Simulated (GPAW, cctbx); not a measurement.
## Bonding in CuBi2Pt6 as X-rays see it

Question: by how much does bonding change the X-ray structure factors of CuBi2Pt6, how firmly does DFT give the change, and what does a routine refinement make of it?

The cell comes from substitution in a known structure type and wasn't matched to any measured phase. All numbers below are calculated.

## Step 1: Find the equilibrium geometry

The density hangs on the geometry, so cell and atoms are relaxed first, with the symmetry held. The cutoff is set higher than for the density because stress converges slowly with plane waves.

Settings: GPAW 26.7.0, PBE, 570 eV, 6×3×3 k-points (along the axes of the calculation cell), Fermi–Dirac width 0.1 eV, BFGS to 0.03 eV/Å.

```text
cell
1.0
     0.000000000    0.000000000    3.480000000
     7.122000000    0.000000000    0.000000000
    -3.561000000    6.167832926    0.000000000
Bi Pt Cu
2 6 1
Direct
0.000000000 0.333333333 0.666666667
0.000000000 0.666666667 0.333333333
0.000000000 0.000000000 0.239500000
0.000000000 0.239500000 0.000000000
0.000000000 0.760500000 0.760500000
0.500000000 0.000000000 0.603200000
0.500000000 0.603200000 0.000000000
0.500000000 0.396800000 0.396800000
0.500000000 0.000000000 0.000000000
```

```console
$ OMP_NUM_THREADS=1 mpirun -n 4 gpaw python run.py > gpaw.log
```

```text
BFGS:    0      -50.147943        1.610219
BFGS:    1      -50.309399        1.392372
BFGS:    2      -50.852099        0.665295
BFGS:    3      -50.920999        0.548028
...
BFGS:    8      -51.046578        0.040025
BFGS:    9      -51.046688        0.031395
BFGS:   10      -51.046708        0.029890
cell  3.5751 7.2624 7.2624  120.00 90.00 90.00
volume 163.297 A^3, largest force 0.008 eV/A, largest stress 0.26 GPa
```

After 10 steps the volume has changed by +6.8 % and the energy by -0.899 eV; the largest stress left is 0.26 GPa. It took 11 min on 4 cores of Arm Neoverse N1 (shared host), peak memory 1.5 GiB.

Relaxed structure: P-62m (no. 189), a = 7.2624 Å, b = 7.2624 Å, c = 3.5751 Å, α = 90.00°, β = 90.00°, γ = 120.00°.

```
atom  mult.    x       y    z
 Bi1      2  1/3     2/3    0
 Pt1      3    0  0.2551    0
 Pt2      3    0  0.6397  1/2
 Cu1      1    0       0  1/2
```

## Step 2: The all-electron density

X-rays see the whole electron density, so the PAW density is rebuilt with its core regions. Subtracting spherical free atoms from the same code cancels the cores and leaves the deformation density Δρ, the part due to bonding.

Settings: PBE, 450 eV, 7×4×4 k-points (along the axes of the calculation cell), Fermi–Dirac width 0.1 eV; primitive cell of 9 atoms.

```console
$ OMP_NUM_THREADS=1 mpirun -n 4 gpaw python run.py > gpaw.log
```

```text
|iter:   1|       0s |  -53.228824 | +0.25 |       |
|iter:   2|       5s |  -52.215532 | -1.59 | -1.29 |
|iter:   3|      10s |  -51.616476 | -2.44 | -1.38 |
...
|iter:  12|      51s |  -50.853154c| -6.33 | -4.39c|
|iter:  13|      56s |  -50.853157c| -7.36 | -5.19c|
|iter:  14|      58s |  -50.853159c| -7.72c| -5.54c|
```

```text
grid (36, 72, 72)  electrons 663.000  moved by bonding 1.841 e
deformation density beyond 0.5 A of the nuclei: max 0.127, min -0.210 e/A^3
atom        x       y       z   Voronoi charge  moment
Bi1    0.0000  0.3333  0.6667      0.154       0.00
Bi2    0.0000  0.6667  0.3333      0.154       0.00
Pt3    0.0000  0.0000  0.2551     -0.026       0.00
Pt4    0.0000  0.2551  0.0000     -0.026       0.00
Pt5    0.0000  0.7449  0.7449     -0.026       0.00
Pt6    0.5000  0.0000  0.6397     -0.060       0.00
Pt7    0.5000  0.6397  0.0000     -0.060       0.00
Pt8    0.5000  0.3603  0.3603     -0.060       0.00
Cu9    0.5000  0.0000  0.0000     -0.049       0.00
mean inner potential of superposed free atoms 28.567 V
total magnetic moment 0.000 muB
```

Deformation density in a plane through the shortest contact of the Pt atom at the origin, in 0.01 e/Å³ (clipped at ±99); x from -1.6 to 4.2 Å, y from 2.4 down to -2.4 Å:

```text
  1   5   1 -12   .   .  -9   1   3   2   2   1   1   0   5   5
  0   3   2  -5 -11  -8  -3   2   3   2   2   2   2  -2  -2   .
  1   2   2   2   3   2   2   2   2   2   3   3   3  -1  -6   .
  1   1   2   3   4   4   3   2   2   3   2   3   4   4   2  -5
  1   0  -1   2   0   0  -1   2   2   1  -2  -5   0   4   4  -1
  1  -1  -1   7   .  -1  -1   2   3  -3  -7   .  -9   0   4   3
  2   0  -1   .   .   .  -3   3   4  -6   .   .   .  -4   3   3
  2   1   0  -4   .   8   3   3   3  -4 -11   .  -7  -1   3   2
  1   1   1   0  -1   0  -1   2   2   1  -2  -3  -1   2   3   2
  1   1   1   1   0  -1   0   1   2   3   4   4   3   3   2   2
  0   1   2   2   2   1   1   1   1   1   2   1   0   2   2   2
  0   1   0   0   1   1   1   0  -2   3   0  -7  -1  -1   3   1
  0   2  -3  -3  -3   0   1   1  -2   0   .   .  -6   0   4   0
```

Atoms in or within 0.15 Å of the plane: Pt (0.0, 0.0), Cu (2.6, 0.0) Å. Dots mark points within about 0.45 Å of a nucleus; large values next to them are atomic features.

Cu gains most (-0.05 e) and Bi loses most (+0.15 e), in averages over each element's sites, which isn't the order of electronegativity: valence and coordination count too, and Voronoi cells cut space at the midplane whatever the atoms' sizes. Along the shortest contact from the Pt atom at the map's origin, Pt–Cu at 2.57 Å, Δρ is +0.05 e/Å³ at the midpoint: little piles up between the atoms. At the midpoints of other shortest contacts it is +0.05 (Bi–Pt, 2.75 Å) and +0.04 (Pt–Pt, 2.94 Å) e/Å³. Point values carry grid noise of about 0.01 e/Å³. The run needed 14 iterations, 80 s.

## Step 3: From the density to structure factors

The Fourier components of Δρ, added to those of the free atoms, give the static X-ray structure factors; the Mott–Bethe relation turns them into the Fourier components V of the potential that fast electrons feel.

```text
static structure factors of the conventional cell: F in electrons, V (Mott-Bethe) in volts
   h  k  l      d  |F| table  |F| free   |F| DFT   change   |V| free  |V| DFT  change %
   1  0  0  6.2894     2.639     2.647     2.550   -0.096     0.094    0.202    113.4
   1  1  0  3.6312    32.833    32.806    32.820    0.014     1.282    1.318      2.8
   0  0  1  3.5751   124.696   124.688   124.585   -0.102     4.417    4.454      0.8
   2  0  0  3.1447    73.786    73.832    73.848    0.016     2.337    2.333     -0.2
   1  0  1  3.1081    14.125    14.042    14.005   -0.038     0.895    0.905      1.1
   1  1  1  2.5476   337.490   337.361   336.983   -0.378    10.530   10.600      0.7
   2  1  0  2.3772   201.175   201.136   200.853   -0.284     6.041    6.086      0.8
   2  0  1  2.3612   198.815   198.569   198.162   -0.408     6.343    6.406      1.0
   3  0  0  2.0965   405.418   405.027   404.331   -0.695    12.002   12.087      0.7
   2  1  1  1.9795   167.221   166.982   166.631   -0.351     4.922    4.961      0.8
   2  2  0  1.8156   125.361   125.224   125.086   -0.139     3.413    3.427      0.4
   3  0  1  1.8085    13.933    14.170    14.496    0.327     0.156    0.126    -19.2
   0  0  2  1.7875   508.997   508.424   507.860   -0.564    13.864   13.914      0.4
   3  1  0  1.7444    64.605    64.594    64.583   -0.012     1.652    1.655      0.2
```

The largest X-ray change is -0.69 e on 300, 0.2 % of |F|. For electrons V goes as (Z − F)/g², so a change of F counts against Z − F, which is small at low angle and wherever the atoms' terms cancel: |V| of 301 moves by -19.2 % (0.16 to 0.13 V) against +2.3 % in |F|. The last three rows still change by up to 0.56 e; the table stops while the angles are still low. The tabulated Hartree–Fock atoms differ from the free DFT atoms by up to 0.57 e, so the choice of reference atom matters too.

## Step 4: Which functional?

The same geometry is run with other functionals, to see whether the bonding signal is larger than the spread between approximations. Free atoms are LDA for LDA and PBE otherwise; meta-GGAs and hybrids keep PBE cores. Any other changed setting is in the row's label.

```
   run  ΔF 300 (e)  ΔF 201 (e)  ΔF 111 (e)  q(Cu) (e)  moved (e)     time
   PBE      -0.695      -0.408      -0.378     -0.049      1.841     80 s
   LDA      -0.713      -0.412      -0.385     -0.049      1.825     79 s
r2SCAN      -0.585      -0.326      -0.217     -0.019      1.671  3.1 min
```

At the base's settings ΔF(300) spans -0.713 to -0.585 e, a spread of 18 % of the PBE value; over the three listed reflections the spread is at most 44 %, so the sign holds and the size hangs on the functional. Times are from shared hosts.

## Step 5: What a spherical-atom refinement makes of it

Routine crystallography fits spherical atoms. To see the bias, intensities are simulated from tabulated atoms plus the DFT change ΔF, so that bonding alone can misfit (5408 reflections of the full sphere, merged to the counts below, to 0.5 Å, 0.5 % proportional noise plus counting noise, assumed isotropic U as listed, Δρ smeared by the mean U) and refined with cctbx over different ranges.

```
                    range  data      R1  GooF  U Bi1 (true 0.0066)  U Pt1 (true 0.0068)  U Pt2 (true 0.0068)  U Cu1 (true 0.0099)  largest shift (Å)  Δρ max, min (e/Å³)
                 all data   546  0.0037  0.97               0.0066               0.0068               0.0068               0.0099             0.0002         0.55, -0.52
 low resolution, d > 0.84   133  0.0026  1.02               0.0067               0.0068               0.0068               0.0100             0.0001         0.20, -0.22
     high order, d < 0.75   369  0.0046  0.96               0.0066               0.0068               0.0068               0.0099             0.0002         0.59, -0.44
occupancies free, d > 0.7   220  0.0027  0.96               0.0067               0.0068               0.0068               0.0098             0.0001         0.32, -0.24
```

With all data GooF is 0.97, so at this noise the bonding hardly shows; the top residual peak lies 0.59 Å from Pt and 2.19 Å from Cu. No U is off by more than 3 s.u. at low resolution. With Bi1 held at 1 and the scale free, the other occupancies refine to Pt1 0.999(0.002), Pt2 1.000(0.002) and Cu1 0.994(0.005), within three s.u. of full.

## Step 6: Answer

Bonding moves 1.84 e in the primitive cell of CuBi2Pt6 and changes the structure factors of the conventional cell in the table above by at most 0.69 e (300, 0.2 %), and among reflections above 2 % of the strongest by up to 2.3 % (301). The shortest bond, Pt–Cu, has Δρ = +0.05 e/Å³ at its midpoint. At the base's settings ΔF(300) spans -0.713 to -0.585 e, a spread of 18 % of the PBE value; over the three listed reflections the spread is at most 44 %, so the sign holds and the size hangs on the functional. With all data GooF is 0.97, so at this noise the bonding hardly shows. Limits: static density, frozen cores, no spin–orbit coupling.

[Outputs are excerpts: Python notices, other lines and further rows are left out; steps that failed or that the build refused (PBEsol, TPSS) are not shown.]

[Logs are printed without paths, hosts, clocks, repeated set-up lines and the standing remarks that a program may print on its own settings, such as how far it seeks lower states.]
